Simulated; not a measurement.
Records of electronic-structure calculations.

**Simulated STM of Ir(100)-(3x1)-Cl, hollow site**

The cell holds 13 atoms: 12 Ir and 1 Cl. Its edges and angles: a = 8.146 Å, b = 2.715 Å, c = 24.327 Å, α = 90.0°, β = 90.0°, γ = 90.0°. Vacuum lies along c.

```yaml
method: plane-wave DFT, PBE-D3(BJ), built-in PAW; Tersoff-Hamann images (and 3 further levels or steps)
program: unnamed code
settings_of_one_run: cutoff 420 eV, 8×22×1 k-mesh, Fermi-Dirac occupations, smearing width 0.05 eV, surface Ir(100)-(3x1)-Cl, hollow site, biases (-0.2, -0.7, -1.5, 0.2, 0.7, 1.5) V, heights (3.5) Å, PAW set soft 2
cost: 6 runs, 8.9 min in all on 4 threads of Intel Xeon at 2.60GHz (Ice Lake), shared host (the runs of this entry)
notes: This run has no spin polarisation although its electron count is odd. The program’s warnings: xc potential rough in thin density. The in-plane cell was held at the value typed in, not relaxed. Spin-orbit coupling is left out, which matters for the bands of elements this heavy.
work_function: 5.05 eV
filled_states_sample_bias_minus_0p2_v_setpoint_the_mean_density_at_3p5_a: corrugation 0.78 Å, highest over Cl
filled_states_sample_bias_minus_0p7_v_setpoint_the_mean_density_at_3p5_a: corrugation 0.80 Å, highest over Cl
filled_states_sample_bias_minus_1p5_v_setpoint_the_mean_density_at_3p5_a: corrugation 0.82 Å, highest over Cl
empty_states_sample_bias_plus_0p2_v_setpoint_the_mean_density_at_3p5_a: corrugation 0.77 Å, highest over Cl
empty_states_sample_bias_plus_0p7_v_setpoint_the_mean_density_at_3p5_a: corrugation 0.89 Å, highest over Cl
empty_states_sample_bias_plus_1p5_v_setpoint_the_mean_density_at_3p5_a: corrugation 0.95 Å, highest over Cl
```

The bright spots lie over Cl in the filled states and over Cl in the empty states, with corrugations from 0.77 to 0.95 Å. Between 3 and 5 Å the density falls as exp(−2κz) with κ from 1.16 to 1.37 Å⁻¹, so the current drops by a factor of 10 to 16 per ångström.

[Logs are printed without paths, hosts, clocks, repeated set-up lines and the standing remarks that a program may print on its own settings, such as how far it seeks lower states.]

[Hosts, paths, dates, database ids (printed as entryN), source tags and the programs' standing remarks are cut or masked in the printed files.]
